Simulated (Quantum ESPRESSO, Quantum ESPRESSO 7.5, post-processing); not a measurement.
# 1T-VS2, 1 layer: vacuum convergence

Aim: how far one choice must go before the vacuum level and the energy of 1T-VS2, 1 layer stand still, and what it costs.

Program: Quantum ESPRESSO 7.5. Level of theory: plane-wave DFT, PBE, SSSP efficiency pseudopotentials. Results are calculated unless marked as measured.

Report form: the programs' logs are mostly left out.

**1. The structure**

The cell holds 3 atoms: 2 S and 1 V. Its edges and angles: a = 3.170 Å, b = 3.170 Å, c = 27.248 Å, α = 90.0°, β = 90.0°, γ = 120.0°. It derives from VS2. Vacuum lies along c.

**2. Ground state: 24 Å of vacuum**

The first run is the reference of the series.

The input, c0.in:

```
&control
  prefix = 'c0'
  outdir = './out'
  pseudo_dir = './pseudo'
  calculation = 'scf'
  tprnfor = .true.
/
&system
  ibrav = 0
  nat = 3
  ntyp = 2
  ecutwfc = 45
  ecutrho = 360
  occupations = 'smearing'
  smearing = 'fd'
  degauss = 0.004
  nspin = 2
  starting_magnetization(2) = 0.17
/
&electrons
  conv_thr = 1e-07
  mixing_beta = 0.4
  electron_maxstep = 120
  mixing_mode = 'local-TF'
/
ATOMIC_SPECIES
  S   32.0600  s_pbe_v1.4.uspp.F.UPF
  V   50.9415  v_pbe_v1.4.uspp.F.UPF
CELL_PARAMETERS angstrom
  3.17000000000000 0.00000000000000 0.00000000000000
  -1.58500000000000 2.74530052999667 0.00000000000000
  0.00000000000000 0.00000000000000 27.24849236826357
ATOMIC_POSITIONS crystal
  S   0.666666666667 0.333333333333 0.440391337540
  V   0.000000000000 0.000000000000 0.500000000000
  S   0.333333333333 0.666666666667 0.559608662460
K_POINTS automatic
  12 12 1 0 0 0
```

Run with:

```sh
OMP_NUM_THREADS=1 mpirun -n 4 pw.x -nk 4 -in c0.in > c0.out
```

It took 63 s on 4 MPI ranks of Arm Neoverse V2, shared host; peak memory 1.2 GiB; 4.2 min of CPU time.

This step gave:

```
free energy             : -2631.8885 eV
energy at zero smearing : -2631.8782 eV
Fermi energy            : -2.320 eV
magnetization           : 0.45 μB
absolute magnetization  : 0.65 μB
site moments            : -0.0366, 0.4496, -0.0366 μB
```

The program's own clock; routines nest. Time by routine:

| routine | wall time (s) | calls |
| --- | --- | --- |
| PWSCF | 62.2 | 1 |
| electrons | 59.43 | 1 |
| c_bands | 26.29 | 20 |
| cegterg | 23.57 | 200 |
| h_psi | 18.34 | 656 |
| fftw | 16.29 | 20328 |
| vloc_psi | 15.16 | 656 |
| sum_band | 13.8 | 20 |
| v_of_rho | 7.31 | 20 |
| mix_rho | 6.28 | 20 |
| newd | 5.89 | 20 |
| fft | 3.58 | 515 |
| ffts | 2.98 | 2216 |
| calbec | 2.23 | 896 |

The run needed 19 iterations to bring the estimated error under 1e-07 Ry; the largest force on any atom, held or free, is 1.88 eV/Å, so this geometry is far from relaxed and its levels are not those of the real material. The cell keeps a moment of 0.5 μB.

**3. Electrostatic potential**

plot_num = 11 writes the bare and Hartree potential. It leaves out exchange and correlation, which fade slowly, so it flattens close to the surface.

The input, c0.pot.in:

```
&inputpp
  prefix = 'c0'
  outdir = './out'
  filplot = 'c0.pot.dat'
  plot_num = 11
/
```

Run with:

```sh
OMP_NUM_THREADS=1 mpirun -n 4 pp.x -in c0.pot.in > c0.pot.out
```

It took 1.3 s on 4 MPI ranks; peak memory 0.18 GiB; 5 s of CPU time.

Numbers from this step:

```
potential in the middle of the vacuum, over the Fermi level : 5.519 eV
```

Electrostatic potential energy of an electron; zero at the Fermi level. Potential energy, planar mean against z:

| z (Å) | potential energy, planar mean (eV) |
| --- | --- |
| 0 | 5.52 |
| 1 | 5.52 |
| 2 | 5.52 |
| 3 | 5.52 |
| 4 | 5.52 |
| 5 | 5.52 |
| 6 | 5.52 |
| 7 | 5.52 |
| 8 | 5.52 |
| 9 | 5.51 |
| 10 | 5.43 |
| 11 | 3.38 |
| 12 | -13.3 |
| 13 | -5.64 |
| 14 | -10.6 |
| 15 | -11.2 |
| 16 | 0.849 |
| 17 | 5.32 |
| 18 | 5.51 |
| 19 | 5.52 |
| 20 | 5.52 |
| 21 | 5.52 |
| 22 | 5.52 |
| 23 | 5.52 |
| 24 | 5.52 |
| 25 | 5.52 |
| 26 | 5.52 |
| 27 | 5.52 |

Inside the slab this potential holds the local part of the pseudopotentials, which can be repulsive at the nuclei; only its value in the vacuum has a meaning of its own.

**4. SCF with pw.x: 18 Å of vacuum**

c2.in is the input of step 2 with these lines changed:

```diff
@@ -1,3 +1,3 @@
 &control
-  prefix = 'c0'
+  prefix = 'c2'
   outdir = './out'
@@ -31,7 +31,7 @@
   -1.58500000000000 2.74530052999667 0.00000000000000
-  0.00000000000000 0.00000000000000 27.24849236826357
+  0.00000000000000 0.00000000000000 21.24849236826357
 ATOMIC_POSITIONS crystal
-  S   0.666666666667 0.333333333333 0.440391337540
+  S   0.666666666667 0.333333333333 0.423559462197
   V   0.000000000000 0.000000000000 0.500000000000
-  S   0.333333333333 0.666666666667 0.559608662460
+  S   0.333333333333 0.666666666667 0.576440537803
 K_POINTS automatic
```

Run with:

```sh
OMP_NUM_THREADS=1 mpirun -n 4 pw.x -nk 4 -in c2.in > c2.out
```

Run time: 43 s. Hardware: 4 MPI ranks; peak memory 1 GiB; 2.9 min of CPU time.

This step gave:

| Property | Result |
| --- | --- |
| Fermi energy | -1.418 eV |
| absolute magnetization | 0.64 μB |
| site moments | -0.0364, 0.4485, -0.0364 μB |

The program's own clock; routines nest. Time by routine:

| routine | wall time (s) | calls |
| --- | --- | --- |
| PWSCF | 42.35 | 1 |
| electrons | 40.1 | 1 |
| c_bands | 17.73 | 18 |
| cegterg | 15.95 | 180 |
| h_psi | 12.4 | 570 |
| fftw | 10.92 | 17988 |
| vloc_psi | 10.21 | 570 |
| sum_band | 9.43 | 18 |
| v_of_rho | 5.15 | 18 |
| newd | 3.97 | 18 |
| mix_rho | 3.95 | 18 |
| fft | 2.66 | 465 |
| ffts | 1.85 | 1828 |
| calbec | 1.56 | 790 |

**5. Electrostatic potential**

The input, c2.pot.in:

```
&inputpp
  prefix = 'c2'
  outdir = './out'
  filplot = 'c2.pot.dat'
  plot_num = 11
/
```

Run with:

```sh
OMP_NUM_THREADS=1 mpirun -n 4 pp.x -in c2.pot.in > c2.pot.out
```

Wall time 1.2 s (4 MPI ranks); peak memory 0.15 GiB; 4.5 s of CPU time.

Counted from each run's own zero (the Fermi level), the vacuum level differs from the first run's by +0 meV.

**6. SCF with pw.x: 14 Å of vacuum**

c4.in is the input of step 4 with these lines changed:

```diff
@@ -1,3 +1,3 @@
 &control
-  prefix = 'c2'
+  prefix = 'c4'
   outdir = './out'
@@ -31,7 +31,7 @@
   -1.58500000000000 2.74530052999667 0.00000000000000
-  0.00000000000000 0.00000000000000 21.24849236826357
+  0.00000000000000 0.00000000000000 17.24849236826357
 ATOMIC_POSITIONS crystal
-  S   0.666666666667 0.333333333333 0.423559462197
+  S   0.666666666667 0.333333333333 0.405832570786
   V   0.000000000000 0.000000000000 0.500000000000
-  S   0.333333333333 0.666666666667 0.576440537803
+  S   0.333333333333 0.666666666667 0.594167429214
 K_POINTS automatic
```

Run with:

```sh
OMP_NUM_THREADS=1 mpirun -n 4 pw.x -nk 4 -in c4.in > c4.out
```

Elapsed: 30 s, on 4 MPI ranks; peak memory 0.86 GiB.

This step gave:

| Property | Result |
| --- | --- |
| energy at zero smearing | -2631.8781 eV |
| Fermi energy | -0.4664 eV |
| magnetization | 0.44 μB |
| absolute magnetization | 0.63 μB |
| site moments | -0.0359, 0.4412, -0.0359 μB |

The program's own clock; routines nest. Time by routine:

| routine | wall time (s) | calls |
| --- | --- | --- |
| PWSCF | 29.45 | 1 |
| electrons | 27.54 | 1 |
| c_bands | 11.83 | 16 |
| cegterg | 10.59 | 160 |
| h_psi | 8.25 | 469 |
| fftw | 7.2 | 15458 |
| vloc_psi | 6.74 | 469 |
| sum_band | 6.71 | 16 |
| v_of_rho | 3.68 | 16 |
| newd | 2.88 | 16 |
| mix_rho | 2.6 | 16 |
| fft | 1.71 | 415 |
| ffts | 1.19 | 1524 |
| init_run | 1.17 | 1 |

**7. Potential by pp.x**

The input, c4.pot.in:

```
&inputpp
  prefix = 'c4'
  outdir = './out'
  filplot = 'c4.pot.dat'
  plot_num = 11
/
```

Run with:

```sh
OMP_NUM_THREADS=1 mpirun -n 4 pp.x -in c4.pot.in > c4.pot.out
```

Run time: 1.1 s. Hardware: 4 MPI ranks; peak memory 0.13 GiB; 4.1 s of CPU time.

Counted from each run's own zero (the Fermi level), the vacuum level differs from the first run's by +0 meV.

**8. SCF with pw.x: 12 Å of vacuum**

c6.in is the input of step 6 with these lines changed:

```diff
@@ -1,3 +1,3 @@
 &control
-  prefix = 'c4'
+  prefix = 'c6'
   outdir = './out'
@@ -31,7 +31,7 @@
   -1.58500000000000 2.74530052999667 0.00000000000000
-  0.00000000000000 0.00000000000000 17.24849236826357
+  0.00000000000000 0.00000000000000 15.24849236826357
 ATOMIC_POSITIONS crystal
-  S   0.666666666667 0.333333333333 0.405832570786
+  S   0.666666666667 0.333333333333 0.393481522966
   V   0.000000000000 0.000000000000 0.500000000000
-  S   0.333333333333 0.666666666667 0.594167429214
+  S   0.333333333333 0.666666666667 0.606518477034
 K_POINTS automatic
```

Run with:

```sh
OMP_NUM_THREADS=1 mpirun -n 4 pw.x -nk 4 -in c6.in > c6.out
```

It took 23 s on 4 MPI ranks; peak memory 0.78 GiB; 94 s of CPU time.

Read from the output:

| Quantity | Value |
| --- | --- |
| energy at zero smearing | -2631.8782 eV |
| Fermi energy | 0.1984 eV |
| magnetization | 0.46 μB |
| absolute magnetization | 0.66 μB |
| site moments | -0.0372, 0.4576, -0.0372 μB |

The program's own clock; routines nest. Time by routine:

| routine | wall time (s) | calls |
| --- | --- | --- |
| PWSCF | 22.94 | 1 |
| electrons | 21.2 | 1 |
| c_bands | 9.3 | 14 |
| cegterg | 8.29 | 140 |
| h_psi | 6.4 | 432 |
| fftw | 5.53 | 13928 |
| vloc_psi | 5.21 | 432 |
| sum_band | 5.16 | 14 |
| v_of_rho | 2.9 | 14 |
| newd | 2.24 | 14 |
| mix_rho | 1.79 | 14 |
| fft | 1.24 | 365 |
| init_run | 1.06 | 1 |
| calbec | 0.87 | 612 |

**9. Potential by pp.x**

The input, c6.pot.in:

```
&inputpp
  prefix = 'c6'
  outdir = './out'
  filplot = 'c6.pot.dat'
  plot_num = 11
/
```

Run with:

```sh
OMP_NUM_THREADS=1 mpirun -n 4 pp.x -in c6.pot.in > c6.pot.out
```

The job ended after 1.1 s (4 MPI ranks; peak memory 0.13 GiB).

Read from the output:

```
potential in the middle of the vacuum, over the Fermi level : 5.518 eV
```

Counted from each run's own zero (the Fermi level), the vacuum level differs from the first run's by -1 meV.

**10. Ground state: 10 Å of vacuum**

c8.in is the input of step 8 with these lines changed:

```diff
@@ -1,3 +1,3 @@
 &control
-  prefix = 'c6'
+  prefix = 'c8'
   outdir = './out'
@@ -31,7 +31,7 @@
   -1.58500000000000 2.74530052999667 0.00000000000000
-  0.00000000000000 0.00000000000000 15.24849236826357
+  0.00000000000000 0.00000000000000 13.24849236826357
 ATOMIC_POSITIONS crystal
-  S   0.666666666667 0.333333333333 0.393481522966
+  S   0.666666666667 0.333333333333 0.377401432632
   V   0.000000000000 0.000000000000 0.500000000000
-  S   0.333333333333 0.666666666667 0.606518477034
+  S   0.333333333333 0.666666666667 0.622598567368
 K_POINTS automatic
```

Run with:

```sh
OMP_NUM_THREADS=1 mpirun -n 4 pw.x -nk 4 -in c8.in > c8.out
```

Run time: 24 s. Hardware: 4 MPI ranks; peak memory 0.71 GiB; 97 s of CPU time.

Read from the output:

- Fermi energy: 1.061 eV
- site moments: -0.0377, 0.4632, -0.0377 μB

The program's own clock; routines nest. Time by routine:

| routine | wall time (s) | calls |
| --- | --- | --- |
| PWSCF | 23.87 | 1 |
| electrons | 22.26 | 1 |
| c_bands | 9.9 | 16 |
| cegterg | 8.94 | 160 |
| h_psi | 6.9 | 510 |
| fftw | 6.02 | 15844 |
| vloc_psi | 5.65 | 510 |
| sum_band | 5.29 | 16 |
| v_of_rho | 3.08 | 16 |
| newd | 2.26 | 16 |
| mix_rho | 1.87 | 16 |
| fft | 1.31 | 415 |
| init_run | 0.97 | 1 |
| ffts | 0.9 | 1308 |

**11. Potential by pp.x**

The input, c8.pot.in:

```
&inputpp
  prefix = 'c8'
  outdir = './out'
  filplot = 'c8.pot.dat'
  plot_num = 11
/
```

Run with:

```sh
OMP_NUM_THREADS=1 mpirun -n 4 pp.x -in c8.pot.in > c8.pot.out
```

Elapsed: 1 s, on 4 MPI ranks; peak memory 0.13 GiB.

Read from the output:

| Property | Result |
| --- | --- |
| potential in the middle of the vacuum, over the Fermi level | 5.517 eV |

Counted from each run's own zero (the Fermi level), the vacuum level differs from the first run's by -2 meV.

**12. SCF with pw.x: 8 Å of vacuum**

c10.in is the input of step 10 with these lines changed:

```diff
@@ -1,3 +1,3 @@
 &control
-  prefix = 'c8'
+  prefix = 'c10'
   outdir = './out'
@@ -31,7 +31,7 @@
   -1.58500000000000 2.74530052999667 0.00000000000000
-  0.00000000000000 0.00000000000000 13.24849236826357
+  0.00000000000000 0.00000000000000 11.24849236826357
 ATOMIC_POSITIONS crystal
-  S   0.666666666667 0.333333333333 0.377401432632
+  S   0.666666666667 0.333333333333 0.355603210550
   V   0.000000000000 0.000000000000 0.500000000000
-  S   0.333333333333 0.666666666667 0.622598567368
+  S   0.333333333333 0.666666666667 0.644396789450
 K_POINTS automatic
```

Run with:

```sh
OMP_NUM_THREADS=1 mpirun -n 4 pw.x -nk 4 -in c10.in > c10.out
```

Wall time 20 s (4 MPI ranks); peak memory 0.63 GiB; 80 s of CPU time.

Numbers from this step:

```
free energy             : -2631.8882 eV
energy at zero smearing : -2631.8778 eV
Fermi energy            : 2.230 eV
magnetization           : 0.45 μB
absolute magnetization  : 0.65 μB
site moments            : -0.037, 0.4545, -0.037 μB
```

The program's own clock; routines nest. Time by routine:

| routine | wall time (s) | calls |
| --- | --- | --- |
| PWSCF | 19.44 | 1 |
| electrons | 17.98 | 1 |
| c_bands | 8.01 | 16 |
| cegterg | 7.17 | 160 |
| h_psi | 5.46 | 525 |
| fftw | 4.66 | 16052 |
| vloc_psi | 4.42 | 525 |
| sum_band | 4.35 | 16 |
| v_of_rho | 2.61 | 16 |
| newd | 1.91 | 16 |
| mix_rho | 1.22 | 16 |
| fft | 1.19 | 415 |
| init_run | 0.9 | 1 |
| calbec | 0.74 | 725 |

**13. Electrostatic potential**

The input, c10.pot.in:

```
&inputpp
  prefix = 'c10'
  outdir = './out'
  filplot = 'c10.pot.dat'
  plot_num = 11
/
```

Run with:

```sh
OMP_NUM_THREADS=1 mpirun -n 4 pp.x -in c10.pot.in > c10.pot.out
```

Elapsed: 0.99 s, on 4 MPI ranks; peak memory 0.13 GiB.

Read from the output:

* potential in the middle of the vacuum, over the Fermi level: 5.515 eV

Counted from each run's own zero (the Fermi level), the vacuum level differs from the first run's by -3 meV.

**14. The series side by side**

All levels:

| level | vacuum level over the Fermi level (eV) | its change from the first (meV) | energy from the first (meV an atom) | SCF iterations | wall time (s) | peak memory (GiB) | CPU time (s) |
| --- | --- | --- | --- | --- | --- | --- | --- |
| 24 Å of vacuum | 5.519 | 0 | 0 | 19 | 62.75 | 1.25 | 250.6 |
| 18 Å of vacuum | 5.519 | 0.2848 | 0.004717 | 17 | 42.9 | 1.02 | 171.2 |
| 14 Å of vacuum | 5.519 | 0.4061 | 0.02107 | 15 | 30 | 0.86 | 119.6 |
| 12 Å of vacuum | 5.518 | -0.9848 | -0.004172 | 13 | 23.48 | 0.78 | 93.56 |
| 10 Å of vacuum | 5.517 | -1.984 | -0.008027 | 15 | 24.42 | 0.71 | 97.31 |
| 8 Å of vacuum | 5.515 | -3.385 | 0.1168 | 15 | 19.99 | 0.63 | 79.58 |

**15. What came out**

- vacuum level over the Fermi level, 24 Å of vacuum: 5.519 eV
- cheapest step of the main series that, with all steps before it, keeps the vacuum level within 20 meV of the first: 8 Å of vacuum: -3 meV, 80 s of CPU time against 4.2 min
- setting with the largest shift of the level: 8 Å of vacuum: -3 meV

In words: The cheapest step of the main series that, with all steps before it, keeps the vacuum level within 20 meV of the first is 8 Å of vacuum: -3 meV, 80 s of CPU time against 4.2 min. Over the series the energy moves by up to 0.117 meV an atom and the vacuum level by up to 3 meV. The level is read in the middle of the vacuum, where a short gap still holds the tails of both faces. The times come from a shared host and are rough. Peak memory is sampled during the run and can miss the peak. The geometry is as built, not relaxed.

[Logs are printed without paths, hosts, clocks, repeated set-up lines and the standing remarks that a program may print on its own settings, such as how far it seeks lower states.]

[Hosts, paths, dates, database ids (printed as entryN), source tags and the programs' standing remarks are cut or masked in the printed files.]

[Maps of the electrostatic potential energy from the unnamed code leave out the sawtooth potential of an applied field or a dipole correction, so their vacuum need not be flat; planar profiles and work functions include it.]
